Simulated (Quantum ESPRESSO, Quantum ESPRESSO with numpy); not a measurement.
# BN (4H polytype, cell built by hand): band edges, effective masses and transport, part 7 of 7

Aim: where do the bands of BN (4H polytype, cell built by hand) have their extrema, how heavy are electrons and holes, and what Seebeck coefficient follows?

Quantum ESPRESSO 7.5; DFT PBEsol, scalar-relativistic, plane waves, GBRV ultrasoft pseudopotentials.

So far. Step 6 (Bands along a path): The path shows an indirect gap of 5.36 eV (valence top at Γ, conduction bottom at M). The least direct gap is 7.41 eV. Step 7 (Curvature at the band edges): The refined gap is 5.363 eV, 121 meV under the value on the ground-state mesh, which misses an extremum.

## Step 8: Boltzmann transport at constant relaxation time (continued)

Rigid bands, constant relaxation time; rows that the mesh does not resolve are left out; y agrees with x. Transport, by row, the first 40 of 48 rows:

| T (K) | doping (cm^-3, + holes) | mu - E_VBM (eV) | S x (uV/K) | S z (uV/K) | sigma/tau x (1/(Ω m s)) | sigma/tau z (1/(Ω m s)) | kappa_e/tau x (W/(m K s)) | kappa_e/tau z (W/(m K s)) | S² sigma/tau x (W/(m K² s)) | S² sigma/tau z (W/(m K² s)) | R_H, B along z (cm³/C) | Lorenz number (1e-8 V²/K²) | conductivity mass (m_e) | minority/majority carriers | mean S with tau ~ 1/DOS (uV/K) |
| --- | --- | --- | --- | --- | --- | --- | --- | --- | --- | --- | --- | --- | --- | --- | --- |
| 300 | -1.00e21 | 5.66 | -40.1 | -31.7 | 5.10e19 | 3.59e19 | 3.76e14 | 2.56e14 | 8.21e10 | 3.61e10 | -0.00516 | 2.44 | 0.613 | 3.90e-97 | -13.9 |
| 300 | -3.00e20 | 5.503 | -75.4 | -67.5 | 1.62e19 | 1.34e19 | 1.10e14 | 8.90e13 | 9.24e10 | 6.11e10 | -0.0177 | 2.25 | 0.553 | 5.70e-94 | -43.9 |
| 300 | -1.00e20 | 5.425 | -134.2 | -126.1 | 5.55e18 | 4.96e18 | 3.48e13 | 2.97e13 | 9.98e10 | 7.88e10 | -0.0533 | 2.06 | 0.527 | 3.50e-92 | -92.8 |
| 300 | -3.00e19 | 5.373 | -220.8 | -213 | 1.68e18 | 1.56e18 | 9.89e12 | 8.64e12 | 8.19e10 | 7.06e10 | -0.178 | 1.93 | 0.516 | 8.40e-91 | -172.5 |
| 300 | -1.00e19 | 5.339 | -309.9 | -302.2 | 5.62e17 | 5.26e17 | 3.22e12 | 2.84e12 | 5.40e10 | 4.80e10 | -0.532 | 1.88 | 0.512 | 9.60e-90 | -258.7 |
| 300 | -3.00e18 | 5.306 | -411.6 | -403.9 | 1.69e17 | 1.59e17 | 9.59e11 | 8.45e11 | 2.86e10 | 2.59e10 | -1.77 | 1.86 | 0.511 | 1.20e-88 | -359.3 |
| 300 | -1.00e18 | 5.277 | -505.7 | -498 | 5.63e16 | 5.30e16 | 3.19e11 | 2.81e11 | 1.44e10 | 1.31e10 | -5.32 | 1.85 | 0.511 | 1.10e-87 | -453 |
| 300 | -1.00e17 | 5.217 | -703.8 | -696.2 | 5.63e15 | 5.30e15 | 3.18e10 | 2.81e10 | 2.79e9 | 2.57e9 | -53.2 | 1.85 | 0.51 | 1.10e-85 | -651 |
| 300 | 1.00e17 | 0.159 | 750.7 | 744.3 | 3.12e15 | 2.15e15 | 1.79e10 | 1.52e10 | 1.76e9 | 1.19e9 | 99.2 | 2.03 | 1.01 | 1.10e-85 | 691.5 |
| 300 | 1.00e18 | 0.0993 | 552.4 | 546.3 | 3.12e16 | 2.15e16 | 1.80e11 | 1.53e11 | 9.53e9 | 6.41e9 | 9.91 | 2.03 | 1.01 | 1.10e-87 | 493.4 |
| 300 | 3.00e18 | 0.0705 | 458.1 | 452.3 | 9.36e16 | 6.43e16 | 5.40e11 | 4.58e11 | 1.97e10 | 1.32e10 | 3.29 | 2.04 | 1.01 | 1.20e-88 | 399.4 |
| 300 | 1.00e19 | 0.0381 | 355.6 | 351.3 | 3.12e17 | 2.13e17 | 1.81e12 | 1.53e12 | 3.95e10 | 2.62e10 | 0.98 | 2.05 | 1.01 | 1.00e-89 | 297.9 |
| 300 | 3.00e19 | 0.006 | 264.4 | 264.1 | 9.37e17 | 6.26e17 | 5.50e12 | 4.65e12 | 6.55e10 | 4.37e10 | 0.319 | 2.09 | 1.01 | 9.70e-91 | 209.5 |
| 300 | 1.00e20 | -0.0373 | 171.8 | 183.8 | 3.11e18 | 2.02e18 | 1.90e13 | 1.58e13 | 9.18e10 | 6.83e10 | 0.09 | 2.17 | 1.03 | 5.50e-92 | 126.3 |
| 300 | 3.00e20 | -0.0964 | 102.6 | 130.9 | 9.14e18 | 6.52e18 | 6.02e13 | 4.92e13 | 9.62e10 | 1.12e11 | 0.027 | 2.28 | 1.02 | 1.80e-93 | 74.2 |
| 300 | 1.00e21 | -0.2142 | 53.1 | 64.9 | 2.98e19 | 3.06e19 | 2.08e14 | 2.05e14 | 8.40e10 | 1.29e11 | 0.00718 | 2.3 | 0.937 | 5.80e-96 | 39.4 |
| 600 | -1.00e21 | 5.647 | -87.1 | -62.1 | 5.10e19 | 3.42e19 | 7.90e14 | 4.34e14 | 3.87e11 | 1.32e11 | -0.0051 | 2.46 | 0.621 | 5.30e-49 | -28.1 |
| 600 | -3.00e20 | 5.485 | -139.6 | -123.5 | 1.60e19 | 1.26e19 | 2.15e14 | 1.47e14 | 3.11e11 | 1.92e11 | -0.0175 | 2.16 | 0.57 | 4.00e-47 | -87.3 |
| 600 | -1.00e20 | 5.391 | -215.6 | -200.8 | 5.42e18 | 4.54e18 | 6.77e13 | 4.93e13 | 2.52e11 | 1.83e11 | -0.053 | 2 | 0.55 | 7.30e-46 | -159.9 |
| 600 | -3.00e19 | 5.316 | -312 | -297.6 | 1.64e18 | 1.40e18 | 1.98e13 | 1.47e13 | 1.59e11 | 1.24e11 | -0.177 | 1.93 | 0.542 | 1.10e-44 | -254 |
| 600 | -1.00e19 | 5.255 | -404.5 | -390.2 | 5.47e17 | 4.72e17 | 6.53e12 | 4.88e12 | 8.95e10 | 7.19e10 | -0.531 | 1.91 | 0.54 | 1.00e-43 | -345.6 |
| 600 | -3.00e18 | 5.191 | -507.4 | -493.2 | 1.64e17 | 1.42e17 | 1.95e12 | 1.46e12 | 4.23e10 | 3.46e10 | -1.77 | 1.9 | 0.539 | 1.20e-42 | -448.3 |
| 600 | -1.00e18 | 5.134 | -601.9 | -587.7 | 5.48e16 | 4.74e16 | 6.51e11 | 4.87e11 | 1.98e10 | 1.64e10 | -5.31 | 1.9 | 0.538 | 1.10e-41 | -542.7 |
| 600 | -1.00e17 | 5.014 | -800.2 | -786 | 5.48e15 | 4.74e15 | 6.51e10 | 4.87e10 | 3.51e9 | 2.93e9 | -53.1 | 1.9 | 0.538 | 1.10e-39 | -740.9 |
| 600 | 1.00e17 | 0.3753 | 847.3 | 874.1 | 3.06e15 | 2.34e15 | 3.53e10 | 3.20e10 | 2.19e9 | 1.79e9 | 84.7 | 2.02 | 1 | 1.10e-39 | 795.6 |
| 600 | 1.00e18 | 0.2561 | 648.9 | 675.8 | 3.06e16 | 2.34e16 | 3.53e11 | 3.20e11 | 1.29e10 | 1.07e10 | 8.47 | 2.02 | 1 | 1.10e-41 | 597.3 |
| 600 | 3.00e18 | 0.199 | 554.4 | 581.3 | 9.17e16 | 7.02e16 | 1.06e12 | 9.61e11 | 2.82e10 | 2.37e10 | 2.82 | 2.02 | 1 | 1.20e-42 | 502.8 |
| 600 | 1.00e19 | 0.136 | 451.1 | 478.3 | 3.06e17 | 2.34e17 | 3.54e12 | 3.20e12 | 6.22e10 | 5.36e10 | 0.844 | 2.03 | 1 | 1.10e-43 | 400 |
| 600 | 3.00e19 | 0.0768 | 357.6 | 385.5 | 9.16e17 | 7.06e17 | 1.07e13 | 9.58e12 | 1.17e11 | 1.05e11 | 0.279 | 2.03 | 0.999 | 1.10e-44 | 307.9 |
| 600 | 1.00e20 | 0.0064 | 258.2 | 287.5 | 3.04e18 | 2.40e18 | 3.60e13 | 3.18e13 | 2.03e11 | 1.98e11 | 0.0816 | 2.04 | 0.997 | 8.60e-46 | 212.5 |
| 600 | 3.00e20 | -0.0726 | 174.6 | 202.9 | 9.04e18 | 7.69e18 | 1.11e14 | 9.60e13 | 2.75e11 | 3.17e11 | 0.0258 | 2.05 | 0.984 | 6.20e-47 | 137.2 |
| 600 | 1.00e21 | -0.2038 | 99.3 | 110.3 | 2.96e19 | 3.04e19 | 3.88e14 | 3.56e14 | 2.92e11 | 3.70e11 | 0.0071 | 2.1 | 0.943 | 1.50e-48 | 70.4 |
| 900 | -1.00e21 | 5.623 | -132.4 | -88.6 | 5.11e19 | 3.13e19 | 1.18e15 | 5.12e14 | 8.96e11 | 2.46e11 | -0.00503 | 2.39 | 0.633 | 8.90e-33 | -50.8 |
| 900 | -3.00e20 | 5.452 | -196.7 | -165.3 | 1.57e19 | 1.15e19 | 3.41e14 | 1.77e14 | 6.08e11 | 3.13e11 | -0.0173 | 2.23 | 0.591 | 2.70e-31 | -123.2 |
| 900 | -1.00e20 | 5.339 | -277.8 | -249.8 | 5.31e18 | 4.08e18 | 1.10e14 | 6.06e13 | 4.10e11 | 2.55e11 | -0.0523 | 2.12 | 0.575 | 3.50e-30 | -205.3 |
| 900 | -3.00e19 | 5.235 | -376.6 | -349.6 | 1.60e18 | 1.26e18 | 3.25e13 | 1.83e13 | 2.27e11 | 1.53e11 | -0.175 | 2.08 | 0.569 | 4.40e-29 | -304 |
| 900 | -1.00e19 | 5.147 | -469.8 | -443.1 | 5.34e17 | 4.21e17 | 1.08e13 | 6.10e12 | 1.18e11 | 8.27e10 | -0.524 | 2.06 | 0.567 | 4.10e-28 | -397.1 |
| 900 | -3.00e18 | 5.053 | -573 | -546.5 | 1.60e17 | 1.27e17 | 3.23e12 | 1.83e12 | 5.27e10 | 3.78e10 | -1.75 | 2.06 | 0.567 | 4.60e-27 | -500.3 |
| 900 | -1.00e18 | 4.967 | -667.5 | -641 | 5.35e16 | 4.23e16 | 1.08e12 | 6.10e11 | 2.38e10 | 1.74e10 | -5.25 | 2.06 | 0.566 | 4.20e-26 | -594.9 |
| 900 | -1.00e17 | 4.788 | -865.9 | -839.4 | 5.35e15 | 4.23e15 | 1.08e11 | 6.10e10 | 4.01e9 | 2.98e9 | -52.5 | 2.06 | 0.566 | 4.20e-24 | -793.2 |

Mean of the diagonal. Seebeck coefficient against p-type doping:

| p-type doping (cm^-3) | 300 K (μV/K) | 600 K (μV/K) | 900 K (μV/K) |
| --- | --- | --- | --- |
| 1.0e17 | 749 | 856 | 912 |
| 1.0e18 | 550 | 658 | 714 |
| 3.0e18 | 456 | 563 | 619 |
| 1.0e19 | 354 | 460 | 515 |
| 3.0e19 | 264 | 367 | 421 |
| 1.0e20 | 176 | 268 | 320 |
| 3.0e20 | 112 | 184 | 230 |
| 1.0e21 | 57 | 103 | 139 |

The density of states by energy, zero at the valence-band maximum; read off at these points:

energy (eV), density of states (states/eV/cell) and a bar:
```
    -1.50       1.65 ##############################
    -1.25       1.35 ########################
    -1.00       1.10 ####################
    -0.75       0.86 ################
    -0.50       0.65 ############
    -0.25       0.36 #######
     0.00       0.04 #
     0.25       0.00 
     0.50       0.00 
     0.75       0.00 
     1.00       0.00 
     1.25       0.00 
     1.50       0.00 
     1.75       0.00 
     2.00       0.00 
     2.25       0.00 
     2.50       0.00 
     2.75       0.00 
     3.00       0.00 
     3.25       0.00 
     3.50       0.00 
     3.75       0.00 
     4.00       0.00 
     4.25       0.00 
     4.50       0.00 
     4.75       0.00 
     5.00       0.00 
     5.25       0.00 
     5.50       0.15 ###
     5.75       0.39 #######
     6.00       0.87 ################
     6.25       0.97 ##################
     6.50       1.09 ####################
     6.75       1.52 ############################
```

Settings: bands on 24×24×6 points, 1567 star functions (5 a point), sums on 140×140×40; no shift of the gap.

The thermal density-of-states mass of electrons, 1.1 mₑ, agrees with 1.1 mₑ from the curvature and the valley count.

## Step 9: Summary of results

- gap: 5.363 eV, indirect
- valence-band maximum: Γ
- conduction-band minimum: M
- electron masses (mₑ): 0.357, 0.505, 0.775
- electron valleys: 3
- hole masses along [100], from the top branch down (mₑ): 1.49, 0.353
- hole masses along [001], from the top branch down (mₑ): 1.26, 1.26
- Seebeck coefficient at 300 K, n-type 1e19 cm⁻³ (x, y, z): -310, -310, -302 µV/K
- Seebeck coefficient at 300 K, p-type 1e19 cm⁻³ (x, y, z): 356, 356, 351 µV/K

BN (4H polytype, cell built by hand) has an indirect gap of 5.36 eV at this level, from Γ to M, with conductivity masses of 0.49 mₑ (from the curvature) for electrons and 1.0 mₑ (thermal average) for holes. The conduction valley is anisotropic: its heaviest mass is 2.2 times its lightest. The valence top is 2-fold degenerate, so holes have several branches whose masses depend on direction. At 1e20 cm⁻³ and 300 K the power factor over τ is about equal for electrons and holes. Between 1e17 and 1e18 cm⁻³ the Seebeck coefficient of holes falls by 198 µV/K, the (k/e) ln 10 = 198 µV/K a decade of a non-degenerate gas. Semilocal functionals usually give gaps that are too small, and light masses that are too light along with them. The cell was built by hand with ideal stacking and relaxed free-standing, without a substrate.

Wall times in the study that this comes from, which may hold more runs than are used here (Quantum ESPRESSO's pw.x, PBEsol, BN, 8 atoms, cutoff 45 Ry), all on 4 MPI ranks of Arm Neoverse V1, shared host:

| run | k-mesh | dense mesh | runs | wall time |
| --- | --- | --- | --- | --- |
| SCF | 9×9×2 | – | 1 | 5.3 s |
| cell relaxation | 9×9×4 | – | 1 | 42 s |
| SCF | 9×9×4 | – | 1 | 12 s |
| states at fixed density | 24×24×6 | 24×24×6 | 1 | 37 s |
| bands at fixed density | – | – | 2 | 12 to 16 s each |

Each time is that of one step. Some steps read the files of earlier runs, which need not all be listed here.

[Launcher and loader lines and one remark on files are left out of these logs.]

[Logs are printed without paths, hosts, clocks, repeated set-up lines and the standing remarks that a program may print on its own settings, such as how far it seeks lower states.]

[Hosts, paths, dates, database ids (printed as entryN), source tags and the programs' standing remarks are cut or masked in the printed files.]
